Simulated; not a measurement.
**Cd(0001) / 3 × (3 Ti(0001), 3 Cd(0001)) / Cd(0001): do interface resistances add?**

Aim: resistance against the number of bilayers, first Cd(0001) / 3 × (3 Ti(0001), 3 Cd(0001)) / Cd(0001).

Method: plane-wave DFT, PBE, PAW files; ballistic transport by layer matching (Landauer), zero bias; PAW set soft_1.

This is a report of a sequence of runs, with most program output left out.

**1. The structure**

The cell holds 24 atoms: 15 Cd and 9 Ti. Its edges and angles: a = 2.979 Å, b = 2.979 Å, c = 62.813 Å, α = 90.0°, β = 90.0°, γ = 120.0°. It derives from Cd and Ti. Regions: lead, 9 atoms (9 Cd); films, 15 atoms (9 Ti and 6 Cd). The structure is stacked along c, and the current runs across the ab planes.

**2. With 3 films**

The film is laid into the lead at the lead's in-plane lattice, and the cell closes on the lead's own image. The mesh across the current, 28×28, is finer than the density's, because channels open and close sharply across the zone. Energies from -1 to 1 eV in steps of 0.036 eV cover the slope of the Fermi function at 300 K, so the program can form a conductance.

The input, input.yaml:

```yaml
crystal:
  lattice:
    - [2.97887, 0.0, 0.0]
    - [-1.489435, 2.5797770946, 0.0]
    - [0.0, 0.0, 62.8126223338]
  atoms:
    - { symbol: Cd, position: [0.3333333333, 0.6666666667, 0.0223587624] }
    - { symbol: Cd, position: [0.6666666667, 0.3333333333, 0.0670762873] }
    - { symbol: Cd, position: [0.3333333333, 0.6666666667, 0.1117938121] }
    - { symbol: Cd, position: [0.6666666667, 0.3333333333, 0.156511337] }
    - { symbol: Ti, position: [0.3333333333, 0.6666666667, 0.1971610509] }
    - { symbol: Ti, position: [0.6666666667, 0.3333333333, 0.2337429539] }
    - { symbol: Ti, position: [0.3333333333, 0.6666666667, 0.270324857] }
    - { symbol: Cd, position: [0.6666666667, 0.3333333333, 0.3109745709] }
    - { symbol: Cd, position: [0.3333333333, 0.6666666667, 0.3556920958] }
    - { symbol: Cd, position: [0.6666666667, 0.3333333333, 0.4004096206] }
    - { symbol: Ti, position: [0.3333333333, 0.6666666667, 0.4410593345] }
    - { symbol: Ti, position: [0.6666666667, 0.3333333333, 0.4776412376] }
    - { symbol: Ti, position: [0.3333333333, 0.6666666667, 0.5142231406] }
    - { symbol: Cd, position: [0.6666666667, 0.3333333333, 0.5548728545] }
    - { symbol: Cd, position: [0.3333333333, 0.6666666667, 0.5995903794] }
    - { symbol: Cd, position: [0.6666666667, 0.3333333333, 0.6443079042] }
    - { symbol: Ti, position: [0.3333333333, 0.6666666667, 0.6849576182] }
    - { symbol: Ti, position: [0.6666666667, 0.3333333333, 0.7215395212] }
    - { symbol: Ti, position: [0.3333333333, 0.6666666667, 0.7581214242] }
    - { symbol: Cd, position: [0.6666666667, 0.3333333333, 0.7987711382] }
    - { symbol: Cd, position: [0.3333333333, 0.6666666667, 0.843488663] }
    - { symbol: Cd, position: [0.6666666667, 0.3333333333, 0.8882061879] }
    - { symbol: Cd, position: [0.3333333333, 0.6666666667, 0.9329237127] }
    - { symbol: Cd, position: [0.6666666667, 0.3333333333, 0.9776412376] }
kpoints:
  mp_grid: { grid: [14, 14, 1] }
hamiltonian:
  xc: pbe
  pseudopotentials: { kind: paw, paw: { folder: soft_1 } }
scf:
  occupations: { method: fermi_dirac, width: 0.1 }
output:
  transmission: { leads: [[0, 2]], kmesh: [28, 28], e_range: [-1.0, 1.0], de: 0.036 }
  write_potential: true
  write_density: true
  volumetric_format: npy
  elf: true
```

The run is started by

```sh
dft run input.yaml --threads 4 --pin off --max-ram 8192MiB --backend cpu --events-out ev --progress --plain --runs-dir out
```

It took 5.4 min on 4 threads of Arm Neoverse V2, shared host; peak memory 3.6 GiB; 21 min of CPU time.

This step gave:

```yaml
free_energy: -146314.3934 eV
energy_at_zero_smearing: -146314.0855 eV
fermi_energy: 14.12 eV
cell_area: 7.685 Å²
step_of_the_lead_s_potential: 25.7 meV
ballistic_conductance_of_the_lead: 6.32e14 S/m²
estimated_errors_of_the_lead_s_conductance: 0, 7.7, 0.9 % (band edges, k-mesh, distance from neutral)
lead_conductance_per_cell: 0.6267 G₀
conductance_of_the_junction: 4.03e13 S/m²
junction_conductance_per_cell: 0.04000 G₀
estimated_errors_of_the_junction_s_conductance: 2.5, 0.3, 44.4, 110, 3.7 % (energy step, band edges, k-mesh, leads' steps, distance from neutral)
area_resistance_that_the_stack_adds_contact_term_taken_off_spin_by_spin: 23.21 fΩ m²
```

Per spin. Transmission, zone mean against energy, zero at the Fermi level:

| energy (eV) | transmission, zone mean |
| --- | --- |
| -1.000 | 0.0565 |
| -0.964 | 0.0172 |
| -0.892 | 0.102 |
| -0.856 | 0.149 |
| -0.784 | 0.193 |
| -0.748 | 0.157 |
| -0.676 | 0.175 |
| -0.640 | 0.105 |
| -0.568 | 0.0202 |
| -0.532 | 0.0406 |
| -0.460 | 0.0563 |
| -0.424 | 0.0477 |
| -0.352 | 0.135 |
| -0.316 | 0.155 |
| -0.244 | 0.0624 |
| -0.208 | 0.0598 |
| -0.136 | 0.0820 |
| -0.100 | 0.0308 |
| -0.028 | 0.0196 |
| 0.008 | 0.0405 |
| 0.080 | 0.0317 |
| 0.116 | 0.0233 |
| 0.188 | 0.0962 |
| 0.224 | 0.152 |
| 0.296 | 0.174 |
| 0.332 | 0.136 |
| 0.404 | 0.214 |
| 0.440 | 0.225 |
| 0.476 | 0.307 |
| 0.512 | 0.288 |
| 0.548 | 0.274 |
| 0.620 | 0.249 |
| 0.656 | 0.209 |
| 0.728 | 0.179 |
| 0.764 | 0.150 |
| 0.836 | 0.127 |
| 0.872 | 0.145 |
| 0.944 | 0.103 |
| 0.980 | 0.0914 |

Per spin. The open channels, zone mean, lead by energy, zero at the Fermi level:

| energy (eV) | open channels, zone mean, lead |
| --- | --- |
| -1.000 | 0.774 |
| -0.892 | 0.759 |
| -0.820 | 0.744 |
| -0.712 | 0.744 |
| -0.640 | 0.736 |
| -0.532 | 0.659 |
| -0.424 | 0.690 |
| -0.352 | 0.690 |
| -0.244 | 0.682 |
| -0.136 | 0.667 |
| -0.064 | 0.636 |
| 0.008 | 0.636 |
| 0.044 | 0.606 |
| 0.116 | 0.606 |
| 0.224 | 0.636 |
| 0.332 | 0.682 |
| 0.404 | 0.713 |
| 0.512 | 0.820 |
| 0.620 | 0.897 |
| 0.692 | 0.935 |
| 0.800 | 0.950 |
| 0.872 | 0.989 |
| 0.980 | 0.973 |

Transmission over k1 and k2. At 0.0080 eV from the Fermi level.

log10 of the mean of each cell; the least values stand at a floor. Values, 12 rows by 16 columns:
```
-6.0 -3.7 -3.5 -6.0 -6.0 -6.0 -3.7 -3.6 -4.2 -4.7 -1.2 -0.7 -0.5 -0.4 -0.9 -6.0
-1.4 -3.7 -6.0 -6.0 -3.6 -2.8 -3.1 -4.6 -3.9 -3.8 -1.0 -0.7 -0.8 -1.6 -1.3 -0.5
-1.9 -6.0 -4.9 -3.7 -2.8 -2.2 -2.2 -2.8 -3.4 -4.0 -5.4 -2.9 -0.7 -0.6 -0.9 -0.5
-1.9 -6.0 -3.2 -2.2 -1.9 -1.6 -1.7 -1.6 -2.2 -1.9 -2.3 -3.4 -3.0 -0.9 -0.9 -0.6
-1.6 -4.3 -3.4 -2.1 -1.5 -2.0 -5.2 -6.0 -4.2 -1.7 -1.6 -2.4 -4.5 -1.9 -1.9 -6.0
-6.0 -3.6 -5.3 -3.3 -1.9 -2.3 -5.1 -6.0 -6.0 -5.2 -2.0 -2.2 -3.4 -5.3 -3.6 -6.0
-6.0 -3.9 -3.7 -6.0 -2.9 -1.7 -1.9 -5.0 -6.0 -6.0 -4.4 -1.5 -2.6 -3.1 -4.2 -3.6
-0.8 -1.4 -0.7 -4.6 -3.6 -2.2 -1.8 -1.6 -3.2 -4.3 -3.6 -1.5 -2.1 -2.3 -6.0 -3.9
-1.1 -0.6 -0.9 -0.8 -1.9 -3.6 -2.7 -2.4 -2.2 -1.5 -1.5 -2.1 -2.6 -2.8 -6.0 -6.0
-1.1 -0.4 -1.4 -0.7 -0.7 -1.1 -2.2 -6.0 -3.8 -2.6 -2.1 -2.3 -3.6 -5.2 -6.0 -4.2
-0.8 -1.4 -1.2 -0.6 -0.8 -0.8 -1.9 -3.6 -3.9 -4.4 -6.0 -6.0 -6.0 -6.0 -3.7 -3.5
-6.0 -6.0 -0.5 -0.9 -1.1 -0.6 -1.8 -6.0 -4.2 -3.9 -1.4 -2.9 -1.9 -1.7 -1.7 -6.0
```
Columns: k1 (b1) from -0.5 to 0.464; rows upwards: k2 (b2) from -0.5 to 0.464.

Open channels over k1 and k2. At 0.0080 eV from the Fermi level.

Values, 12 rows by 16 columns, each cell a mean:
```
0.00 0.20 0.43 0.43 0.43 0.43 0.37 0.24 0.06 0.02 0.06 0.92 1.08 1.16 0.45 0.00
0.71 0.27 0.00 0.16 0.29 0.29 0.29 0.29 0.12 0.16 0.63 0.96 1.59 1.27 1.31 0.90
1.00 0.14 0.12 0.94 1.00 1.00 1.00 1.00 0.86 0.37 0.16 0.82 1.00 1.24 1.49 1.00
1.00 0.14 0.14 1.00 1.00 1.00 1.00 1.00 1.00 1.00 0.63 0.06 0.61 1.10 0.53 0.86
0.47 0.10 0.14 1.00 1.00 1.00 1.00 1.00 1.00 1.00 1.00 0.84 0.16 0.37 0.20 0.00
0.00 0.24 0.08 0.82 1.00 1.00 1.00 1.00 1.00 1.00 1.00 1.00 0.94 0.12 0.24 0.00
0.00 0.12 0.20 0.24 0.92 1.00 1.00 1.00 1.00 1.00 1.00 1.00 1.00 0.71 0.06 0.27
0.53 0.04 0.67 0.47 0.12 0.73 1.00 1.00 1.00 1.00 1.00 1.00 1.00 0.71 0.00 0.57
1.00 1.12 1.45 1.00 0.67 0.10 0.51 1.00 1.00 1.00 1.00 1.00 1.00 0.71 0.00 0.57
1.00 1.12 1.37 1.08 1.14 0.90 0.24 0.24 0.61 0.86 0.86 0.86 0.86 0.37 0.00 0.57
0.29 0.53 1.45 1.16 1.47 0.41 0.24 0.24 0.12 0.04 0.00 0.00 0.00 0.00 0.22 0.35
0.00 0.00 0.80 1.00 1.06 0.78 0.12 0.00 0.06 0.14 0.73 0.86 0.86 0.86 0.33 0.00
```
Columns: k1 (b1) from -0.5 to 0.464; rows upwards: k2 (b2) from -0.5 to 0.464.

Electrostatic potential energy in the ca plane at fractional y = 0.333, with atoms of Cd and Ti within 0.2 Å of it. With pseudopotentials it is smooth inside the atoms' cores, unlike the true potential.

Values in eV, 5 rows by 16 columns, each cell a mean:
```
  3 -11  11  14  12  14  -7  -4  14  12  12 -13  -3  13  13  11
 -4 -20   6  16  15  13 -15 -13  14  16  11 -22 -12  15  16   8
  3 -11  11  14  12  14  -7  -4  14  12  12 -13  -3  13  13  11
 14  10  15   7   3  15  11  12  13   1  12  11  13   8   4  14
 14  10  15   7   3  15  11  12  13   1  12  11  13   8   4  14
```
Columns run along c (16.0 Å, from fractional 0.05 to 0.30 of the cell; values clipped at the 3rd and 97th percentile), rows up along a (3.0 Å). Atoms in or near the plane, at fractional coordinates: Cd at (0.07, 0.67), Cd at (0.16, 0.67), Ti at (0.23, 0.67).

ELF in the ca plane at fractional y = 0.333, with atoms of Cd and Ti within 0.2 Å of it. It is the smooth field of the valence electrons, not physical close to the nuclei.

Values, 5 rows by 16 columns, each cell a mean:
```
0.25 0.42 0.20 0.22 0.22 0.20 0.35 0.34 0.33 0.30 0.30 0.48 0.32 0.36 0.29 0.30
0.35 0.77 0.23 0.29 0.30 0.21 0.60 0.54 0.43 0.66 0.41 0.65 0.49 0.60 0.61 0.33
0.25 0.42 0.20 0.22 0.22 0.20 0.36 0.34 0.33 0.30 0.30 0.48 0.32 0.36 0.29 0.30
0.21 0.22 0.19 0.21 0.24 0.20 0.20 0.23 0.18 0.19 0.25 0.22 0.29 0.17 0.17 0.23
0.21 0.22 0.19 0.21 0.24 0.20 0.20 0.23 0.18 0.19 0.25 0.22 0.29 0.17 0.17 0.23
```
Columns run along c (16.0 Å, from fractional 0.05 to 0.30 of the cell), rows up along a (3.0 Å). Atoms in or near the plane, at fractional coordinates: Cd at (0.07, 0.67), Cd at (0.16, 0.67), Ti at (0.23, 0.67).

Valence density in the ca plane at fractional y = 0.333, with atoms of Cd and Ti within 0.2 Å of it. It is the smooth field of the valence electrons, not physical close to the nuclei.

Ten steps, logarithmic in the rise over the least value, from '0' (0 e/Å³) to '9' (23 e/Å³), each cell a mean:
```
02465200001110001355410000100013431000100001
14798510000000002689731000000136764100000013
15899620000000003799841000000147874100000013
14787510000000002688631000000136763100000013
01454200001110001355310001110013431000110001
00111000012321000011100011210000100001211000
00000000013321000000000012210000000001221000
00111000012221000111100001110001110001110000
```
Columns run along c (16.0 Å, from fractional 0.05 to 0.30 of the cell), rows up along a (3.0 Å). Atoms in or near the plane, at fractional coordinates: Cd at (0.07, 0.67), Cd at (0.16, 0.67), Ti at (0.23, 0.67).

The lead's potential steps by 26 meV from period to period, which the log calls too much for a lead. The program estimates the junction's conductance to 44 % from the k-mesh, 3.7 % from the leads' distance from neutral and 110 % from their steps; more lead layers would test the latter.

By hand: 1/G − 1/G_lead = 1/0.04033 − 1/0.6319 = 23.2 fΩ m² with G in 10¹⁵ S/m².

**3. With 4 films, bilayers 4**

The stack now holds 4 films; the k-mesh follows the cell, and the energies span -0.27 to 0.27 eV.

System of this step: Cd(0001) / 4 × (3 Ti(0001), 3 Cd(0001)) / Cd(0001). The cell holds 30 atoms: 18 Cd and 12 Ti. Cell: a = 2.979 Å, b = 2.979 Å, c = 78.133 Å, α = 90.0°, β = 90.0°, γ = 120.0°. It derives from Cd and Ti. Regions: lead, 9 atoms (9 Cd); films, 21 atoms (12 Ti and 9 Cd). The structure is stacked along c, and the current runs across the ab planes.

The input, input.yaml:

```yaml
crystal:
  lattice:
    - [2.97887, 0.0, 0.0]
    - [-1.489435, 2.5797770946, 0.0]
    - [0.0, 0.0, 78.1325131117]
  atoms:
    - { symbol: Cd, position: [0.3333333333, 0.6666666667, 0.0179747514] }
    - { symbol: Cd, position: [0.6666666667, 0.3333333333, 0.0539242542] }
    - { symbol: Cd, position: [0.3333333333, 0.6666666667, 0.089873757] }
    - { symbol: Cd, position: [0.6666666667, 0.3333333333, 0.1258232599] }
    - { symbol: Ti, position: [0.3333333333, 0.6666666667, 0.1585025508] }
    - { symbol: Ti, position: [0.6666666667, 0.3333333333, 0.1879116299] }
    - { symbol: Ti, position: [0.3333333333, 0.6666666667, 0.217320709] }
    - { symbol: Cd, position: [0.6666666667, 0.3333333333, 0.25] }
[... 18 atom lines left out ...]
    - { symbol: Cd, position: [0.3333333333, 0.6666666667, 0.8741767401] }
    - { symbol: Cd, position: [0.6666666667, 0.3333333333, 0.910126243] }
    - { symbol: Cd, position: [0.3333333333, 0.6666666667, 0.9460757458] }
    - { symbol: Cd, position: [0.6666666667, 0.3333333333, 0.9820252486] }
kpoints:
  mp_grid: { grid: [14, 14, 1] }
hamiltonian:
  xc: pbe
  pseudopotentials: { kind: paw, paw: { folder: soft_1 } }
scf:
  occupations: { method: fermi_dirac, width: 0.1 }
output:
  transmission:
    leads: [[0, 2]]
    kmesh: [28, 28]
    e_range: [-0.27, 0.27]
    de: 0.036
  write_potential: true
  write_density: true
  volumetric_format: npy
```

Wall time 6.8 min (4 threads); peak memory 5.1 GiB; 26 min of CPU time.

This step gave:

* free energy: -178576.8424 eV
* energy at zero smearing: -178576.4454 eV
* Fermi energy: 14.08 eV
* step of the lead's potential: 25.8 meV
* conductance of the junction: 3.83e13 S/m²
* junction conductance per cell: 0.03802 G₀
* estimated errors of the junction's conductance: 2.5, 4.7, 49, 151.6, 4.2 % (energy step, band edges, k-mesh, leads' steps, distance from neutral)
* area resistance that the stack adds (contact term taken off, spin by spin): 24.50 fΩ m²

Per spin. The transmission, zone mean by energy, zero at the Fermi level:

| energy (eV) | transmission, zone mean |
| --- | --- |
| -0.270 | 0.110 |
| -0.234 | 0.0580 |
| -0.198 | 0.0517 |
| -0.162 | 0.0675 |
| -0.126 | 0.0473 |
| -0.090 | 0.0299 |
| -0.054 | 0.0213 |
| -0.018 | 0.0381 |
| 0.018 | 0.0615 |
| 0.054 | 0.0239 |
| 0.090 | 0.0330 |
| 0.126 | 0.0332 |
| 0.162 | 0.0836 |
| 0.198 | 0.0884 |
| 0.234 | 0.176 |
| 0.270 | 0.173 |

The conductance of the junction is 3.8e13 S/m², 5.0 % under the 4.0e13 S/m² of the last finished run, within the error estimates, leads' steps apart, of 44 and 49 %. The estimate from the leads' steps, 152 %, is larger still.

**4. With 5 films, bilayers 5**

The stack now holds 5 films; the k-mesh follows the cell, and the energies span -0.27 to 0.27 eV.

System of this step: Cd(0001) / 5 × (3 Ti(0001), 3 Cd(0001)) / Cd(0001). The cell holds 36 atoms: 21 Cd and 15 Ti. Cell: a = 2.979 Å, b = 2.979 Å, c = 93.452 Å, α = 90.0°, β = 90.0°, γ = 120.0°. It derives from Cd and Ti. Regions: lead, 9 atoms (9 Cd); films, 27 atoms (15 Ti and 12 Cd). The structure is stacked along c, and the current runs across the ab planes.

The input, input.yaml:

```yaml
crystal:
  lattice:
    - [2.97887, 0.0, 0.0]
    - [-1.489435, 2.5797770946, 0.0]
    - [0.0, 0.0, 93.4524038897]
  atoms:
    - { symbol: Cd, position: [0.3333333333, 0.6666666667, 0.0150281046] }
    - { symbol: Cd, position: [0.6666666667, 0.3333333333, 0.0450843138] }
    - { symbol: Cd, position: [0.3333333333, 0.6666666667, 0.075140523] }
    - { symbol: Cd, position: [0.6666666667, 0.3333333333, 0.1051967321] }
    - { symbol: Ti, position: [0.3333333333, 0.6666666667, 0.1325188236] }
    - { symbol: Ti, position: [0.6666666667, 0.3333333333, 0.1571067974] }
    - { symbol: Ti, position: [0.3333333333, 0.6666666667, 0.1816947713] }
    - { symbol: Cd, position: [0.6666666667, 0.3333333333, 0.2090168628] }
[... 24 atom lines left out ...]
    - { symbol: Cd, position: [0.3333333333, 0.6666666667, 0.8948032679] }
    - { symbol: Cd, position: [0.6666666667, 0.3333333333, 0.924859477] }
    - { symbol: Cd, position: [0.3333333333, 0.6666666667, 0.9549156862] }
    - { symbol: Cd, position: [0.6666666667, 0.3333333333, 0.9849718954] }
kpoints:
  mp_grid: { grid: [14, 14, 1] }
hamiltonian:
  xc: pbe
  pseudopotentials: { kind: paw, paw: { folder: soft_1 } }
scf:
  occupations: { method: fermi_dirac, width: 0.1 }
output:
  transmission:
    leads: [[0, 2]]
    kmesh: [28, 28]
    e_range: [-0.27, 0.27]
    de: 0.036
  write_potential: true
  write_density: true
  volumetric_format: npy
```

Wall time 11 min (4 threads); peak memory 6.9 GiB; 42 min of CPU time.

Numbers from this step:

- free energy: -210839.2914 eV
- energy at zero smearing: -210838.8056 eV
- Fermi energy: 14.05 eV
- conductance of the junction: 4.11e13 S/m²
- junction conductance per cell: 0.04076 G₀
- estimated errors of the junction's conductance: 10.2, 54.1, 44, 155.6, 4.8 % (energy step, band edges, k-mesh, leads' steps, distance from neutral)
- area resistance that the stack adds (contact term taken off, spin by spin): 22.75 fΩ m²

Per spin. Transmission, zone mean against energy, zero at the Fermi level:

| energy (eV) | transmission, zone mean |
| --- | --- |
| -0.270 | 0.108 |
| -0.234 | 0.0581 |
| -0.198 | 0.0520 |
| -0.162 | 0.0517 |
| -0.126 | 0.0543 |
| -0.090 | 0.0423 |
| -0.054 | 0.0282 |
| -0.018 | 0.0295 |
| 0.018 | 0.0483 |
| 0.054 | 0.0335 |
| 0.090 | 0.0444 |
| 0.126 | 0.0291 |
| 0.162 | 0.114 |
| 0.198 | 0.0998 |
| 0.234 | 0.194 |
| 0.270 | 0.143 |

The conductance of the junction is 4.1e13 S/m², 7.2 % over the 3.8e13 S/m² of the last finished run, within the error estimates, leads' steps apart, of 49 and 54 %. The estimate from the leads' steps, 156 %, is larger still.

**5. The ladder**

Times are for 4 threads of Arm Neoverse V2, shared host. Results by setting:

| no. | bilayers | area resistance that the stack adds (contact term taken off, spin by spin) (fΩ m²) | conductance of the junction (S/m²) | time | memory (GiB) |
| --- | --- | --- | --- | --- | --- |
| 1 | 3 | 23.21 | 4.03e13 | 5.4 min | 3.6 |
| 2 | 4 | 24.50 | 3.83e13 | 6.8 min | 5.1 |
| 3 | 5 | 22.75 | 4.11e13 | 11 min | 6.9 |

**6. With 4 films**

The run is repeated with changed settings as a check of sensitivity.

This step: plane-wave DFT, PBE, PAW files; ballistic transport by layer matching (Landauer), zero bias; changed: scf.mixing.preconditioner = "none", accuracy = "medium"; PAW set soft_1.

System of this step: Cd(0001) / 4 × (3 Ti(0001), 3 Cd(0001)) / Cd(0001). The cell holds 30 atoms: 18 Cd and 12 Ti. Cell: a = 2.979 Å, b = 2.979 Å, c = 78.133 Å, α = 90.0°, β = 90.0°, γ = 120.0°. It derives from Cd and Ti. Regions: lead, 9 atoms (9 Cd); films, 21 atoms (12 Ti and 9 Cd). The structure is stacked along c, and the current runs across the ab planes.

The input, input.yaml:

```yaml
crystal:
  lattice:
    - [2.97887, 0.0, 0.0]
    - [-1.489435, 2.5797770946, 0.0]
    - [0.0, 0.0, 78.1325131117]
  atoms:
    - { symbol: Cd, position: [0.3333333333, 0.6666666667, 0.0179747514] }
    - { symbol: Cd, position: [0.6666666667, 0.3333333333, 0.0539242542] }
    - { symbol: Cd, position: [0.3333333333, 0.6666666667, 0.089873757] }
    - { symbol: Cd, position: [0.6666666667, 0.3333333333, 0.1258232599] }
    - { symbol: Ti, position: [0.3333333333, 0.6666666667, 0.1585025508] }
    - { symbol: Ti, position: [0.6666666667, 0.3333333333, 0.1879116299] }
    - { symbol: Ti, position: [0.3333333333, 0.6666666667, 0.217320709] }
    - { symbol: Cd, position: [0.6666666667, 0.3333333333, 0.25] }
[... 18 atom lines left out ...]
    - { symbol: Cd, position: [0.3333333333, 0.6666666667, 0.8741767401] }
    - { symbol: Cd, position: [0.6666666667, 0.3333333333, 0.910126243] }
    - { symbol: Cd, position: [0.3333333333, 0.6666666667, 0.9460757458] }
    - { symbol: Cd, position: [0.6666666667, 0.3333333333, 0.9820252486] }
kpoints:
  mp_grid: { grid: [14, 14, 1] }
hamiltonian:
  xc: pbe
  pseudopotentials: { kind: paw, paw: { folder: soft_1 } }
scf:
  occupations: { method: fermi_dirac, width: 0.1 }
  mixing: { preconditioner: none }
output:
  transmission:
    leads: [[0, 2]]
    kmesh: [28, 28]
    e_range: [-0.27, 0.27]
    de: 0.036
  write_potential: true
  write_density: true
  volumetric_format: npy
accuracy: medium
```

Run time: 35 min. Hardware: 4 threads; peak memory 5.1 GiB.

Residual by cycle:

cycle, log10 residual and a bar from the least value:
```
        1        3.8 #####################
        3        5.4 ##############################
        5        4.9 ###########################
        7        3.3 ##################
        9        4.8 ##########################
       11        2.9 ################
       14        2.4 #############
       16        1.9 ##########
       18        0.2 
       20        1.1 #####
       22        0.3 #
       24        0.2
```

The run was cut off at its time limit.

After 24 cycles the residual stands at 1.7.

The program's message: “Error: SIGTERM received: cancelled by the caller after 24 completed SCF iterations”

**7. Outcome**

| Item | Value |
| --- | --- |
| area resistance, 3 films | 23.2 fΩ m² |
| area resistance, 4 films | 24.5 fΩ m² |
| area resistance, 5 films | 22.7 fΩ m² |

In words: The stack adds 23 fΩ m² with 3 films and 23 fΩ m² with 5. From 4 films on no step exceeds the two runs' error estimates together, so further interfaces add little that these runs resolve. Atoms sit on ideal sites and aren't relaxed. A lead's potential steps by up to 26 meV from period to period, which the log calls too much, so longer leads could move the result. The program's error estimate for the conductance, leads' steps apart, is near 54 %. The program's estimate of the error from the leads' steps alone runs to 156 %. Ti(0001) is stretched by 0.98 % in plane to fit Cd(0001), at its own atomic volume.

[Logs are printed without paths, hosts, clocks, repeated set-up lines and the standing remarks that a program may print on its own settings, such as how far it seeks lower states.]

[Hosts, paths, dates, database ids (printed as entryN), source tags and the programs' standing remarks are cut or masked in the printed files.]
